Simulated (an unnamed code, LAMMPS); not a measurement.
# A frame of liquid Zn38Se23S15 from 2200 K, run at 600 K (76 atoms): a short ab initio trajectory, part 2 of 2

Wanted: a short trajectory of a frame of liquid Zn38Se23S15 from 2200 K, run at 600 K (76 atoms) with its pair distributions.

unnamed code; Kohn-Sham DFT, PBE, PAW (set soft_2, large core), plane waves.

The cell: 38 Zn, 23 Se and 15 S. The starting topology of bonds comes from the classical model. The cell was made at 2200 K but the dynamics is set to 600 K: the trajectory isn't one at 2200 K. Only the Γ point is sampled, in a cell whose shortest periodic width is 12 Å.

So far, density (g/cm³): step 5 (structure statistics late in the run) 4.69.

**6. Single point at the last frame (continued)**

States in the cell by windows of 1 eV, zero at the Fermi level; the larger projections on atomic orbitals stand beside the total:

```
from (eV)  to (eV)  total   Zn d  Se p   S p  Zn s  Se s
      -14      -13   36.3    1.1   0.5   0.2   4.1  17.4
      -13      -12   32.3    1.3   0.4   0.2   1.5  18.4
      -12      -11    1.4    0.1   0.0   0.0   0.0   1.0
      -11       -9    0.0    0.0   0.0   0.0   0.0   0.0
       -9       -8    6.4    5.2   0.2   0.7   0.3   0.0
       -8       -7  325.8  308.4   7.1   6.1   2.3   0.8
       -7       -6   52.7   47.4   1.4   1.4   1.4   0.5
       -6       -5   37.9    6.0  11.9   9.0   8.9   0.9
       -5       -4   34.0    2.7  13.0  10.1   6.0   0.9
       -4       -3   39.3    2.1  18.6  13.7   2.5   0.5
       -3       -2   51.4    2.5  25.8  18.6   1.8   0.4
       -2       -1   45.6    1.7  26.3  13.9   1.4   0.3
       -1        0   14.8    0.3   9.6   2.3   1.4   0.3
        0        1   11.9    0.1   3.1   1.5   4.6   0.3
        1        2   25.5    0.2   4.7   3.0  10.4   0.5
        2        3   32.7    0.2   5.0   2.6  10.2   0.4
        3        4   33.7    0.1   3.3   1.9   6.6   0.3
```

Between -16 and -14 eV lie 6 more states.

The levels nearest the highest filled one (over half full), pooled over k-points and spins:

```
level less the highest filled one (eV)  occupation
                                -0.792           2
                                -0.686           2
                                -0.558           2
                                -0.344           2
                                -0.190           2
                                     0           2
                                 0.278           0
                                 0.696           0
                                 0.762           0
                                 0.846           0
                                  1.01           0
                                  1.04           0
```

Valence density in the ac plane at fractional y = 0.055, with atoms of Zn and Se and S within 0.2 Å of it. It is the smooth field of the valence electrons, not physical close to the nuclei.

Ten steps, logarithmic in the rise over the least value, from '0' (0 e/Å³) to '9' (22 e/Å³), each cell a mean:
```
0001257531000001222210000013432100
0000112210000001112110000011110000
1111000000000001111000000110000001
3322100000001122110000000000000012
2233210000011233211000000000000123
2123212232112333211000000000000123
3332224896211222210000000000000012
1211125996311111110000000000000001
0000012443110112211111110000000000
0000001111100123421122322100000000
0001111111111123322232223200000000
0013553221111111211232123210000000
1125874211110000001123332100000111
3323542111100000000011222100001233
3321110000000000000000112110012332
3321000000000111221100112210012333
3210000000000123333210011110001223
1100000000000123323320000000000111
1100000110000123333310000000000000
0000001110000112332100000000000000
0000001100001121111000000000000000
0000011110011222111100000011111000
0000246521001122222210000024542100
0001379841000112233211000125763100
```
Columns run along a (11.9 Å), rows up along c (11.9 Å). Atoms in or near the plane, at fractional coordinates: Zn at (0.19, 0.01), Zn at (0.23, 0.69), Se at (0.65, 0.53), Se at (0.03, 0.78), S at (0.98, 0.37), S at (0.50, 0.25).

Electrostatic potential energy in the ac plane at fractional y = 0.055, with atoms of Zn and Se and S within 0.2 Å of it. With pseudopotentials it is smooth inside the atoms' cores, unlike the true potential.

Ten even steps from '0' (-35 eV) to '9' (11 eV), each cell a mean:
```
9998521258999999865789999974336899
9999876789999999988999999998888999
9999999999999999999999999999999999
4358999999999888899999999999999997
0003899989998644789999999999999972
0002887556888412689999999999999971
2137873001588767899999999999999986
8889962001589988899999999999999999
9999986335799987788999999999999999
9999988888999864357874358999999999
9988778888899864357720002899999999
9974224788899987788710001899999999
8862003688899999999862126899999998
4674235899999999999998888899999743
0378888999999999999999887789998412
0489999999999998888999876678998401
6899999999999986213799988889999864
8999999999999972121489999999999998
8899999999999984111699999999999998
8899999999999988667899999999999999
9999999999998778899999999999999999
9999887889987667899999999988778999
9998632258988788877899999863225899
9998400037999998743689999851014899
```
Columns run along a (11.9 Å; values clipped at the 3rd and 97th percentile), rows up along c (11.9 Å). Atoms in or near the plane, at fractional coordinates: Zn at (0.19, 0.01), Zn at (0.23, 0.69), Se at (0.65, 0.53), Se at (0.03, 0.78), S at (0.98, 0.37), S at (0.50, 0.25).

Within 0.4 eV of the Fermi level the largest share is Se p (63 % of the projected weight).

Local excerpt of 8 atoms (numbers count through the whole input) about Se59, which bears the longest force; x, y, z are measured from there.

```
atom      x      y      z  distance (Å)  bonds     Fx     Fy  Fz (eV/Å)
Se59   0.00   0.00   0.00          0.00      3   1.62   1.93      -0.25
Zn19  -1.33  -1.63  -0.62          2.19      4  -1.62  -1.90       0.32
Zn29  -1.24   1.74  -1.00          2.36      4   0.09   0.31      -0.68
 Zn9   0.64  -0.34  -2.85          2.95      4  -0.03  -0.52       0.02
Se51  -1.27  -0.78   3.00          3.35      3   0.75  -1.31       1.17
Zn32   0.57  -2.93   1.71          3.44      2   0.20   0.01       1.24
Zn22  -3.01   0.29   1.91          3.58      4  -1.05   0.28      -0.58
 S76  -0.79  -2.41  -2.64          3.66      4  -0.24   0.15      -0.78
```

The column of bonds counts only the pairs Zn-Se within 3.02 Å, Zn-S within 3.02 Å, Se-S within 2.54 Å; other neighbours, such as metal atoms beside each other in a compound, aren't counted, and periodic images can show an atom twice.

**7. Summary of results**

| Quantity | Value |
| --- | --- |
| mean temperature, second half | 1163 K |
| temperature swing, second half | 114.6 K |
| slope of the conserved energy against time, by least squares | -0.7635 meV/atom/ps |
| free energy per atom | -2618.0765 eV/atom |
| pressure | 1.831 GPa |
| r.m.s. force component | 0.63 eV/Å |
| gap (highest filled to lowest empty level) | 0.2775 eV |
| wall time of the 3 DFT runs | 20 min |

**Reading.** Over the second half of 200 fs the temperature averages 1163 K, falling from about 1339 to 1055 K (means over the first and last quarter of that half). The conserved energy stays within 0.19 meV/atom, peak to peak. The mean temperature of 1163 K lies well off the 600 K of the input, so the thermostat hasn't yet brought the run to equilibrium. The run spans 0.20 ps, too short for its means to be equilibrium values. Filled and empty levels are parted by 0.278 eV (at Γ alone); a semilocal functional tends to put such gaps too low. In a disordered cell it changes from sample to sample and from frame to frame.

Caveats: The pressure of 1.8 GPa is that of one thermal frame at a volume set beforehand, without the kinetic term.

Measured cost of this study's runs, whether or not they are used above (Zn38Se23S15, 76 atoms), on shared hosts:

| program | run | level | k-mesh | cutoff | hardware | wall time |
| --- | --- | --- | --- | --- | --- | --- |
| unnamed code | SCF | PBE | 1×1×1 | 420 eV | 4 threads of Intel Xeon Platinum 8259CL at 2.50GHz (Skylake/Cascade Lake) | 29 s |
| unnamed code | dynamics of 100 steps | PBE | 1×1×1 | 420 eV | 4 threads of Intel Xeon Platinum 8259CL at 2.50GHz (Skylake/Cascade Lake) | 19 min |
| unnamed code | SCF and DOS | PBE | 1×1×1 | 420 eV | 4 threads of Intel Xeon Platinum 8259CL at 2.50GHz (Skylake/Cascade Lake) | 38 s |

[Logs are printed without paths, hosts, clocks, repeated set-up lines and the standing remarks that a program may print on its own settings, such as how far it seeks lower states.]

[Hosts, paths, dates, database ids (printed as entryN), source tags and the programs' standing remarks are cut or masked in the printed files.]
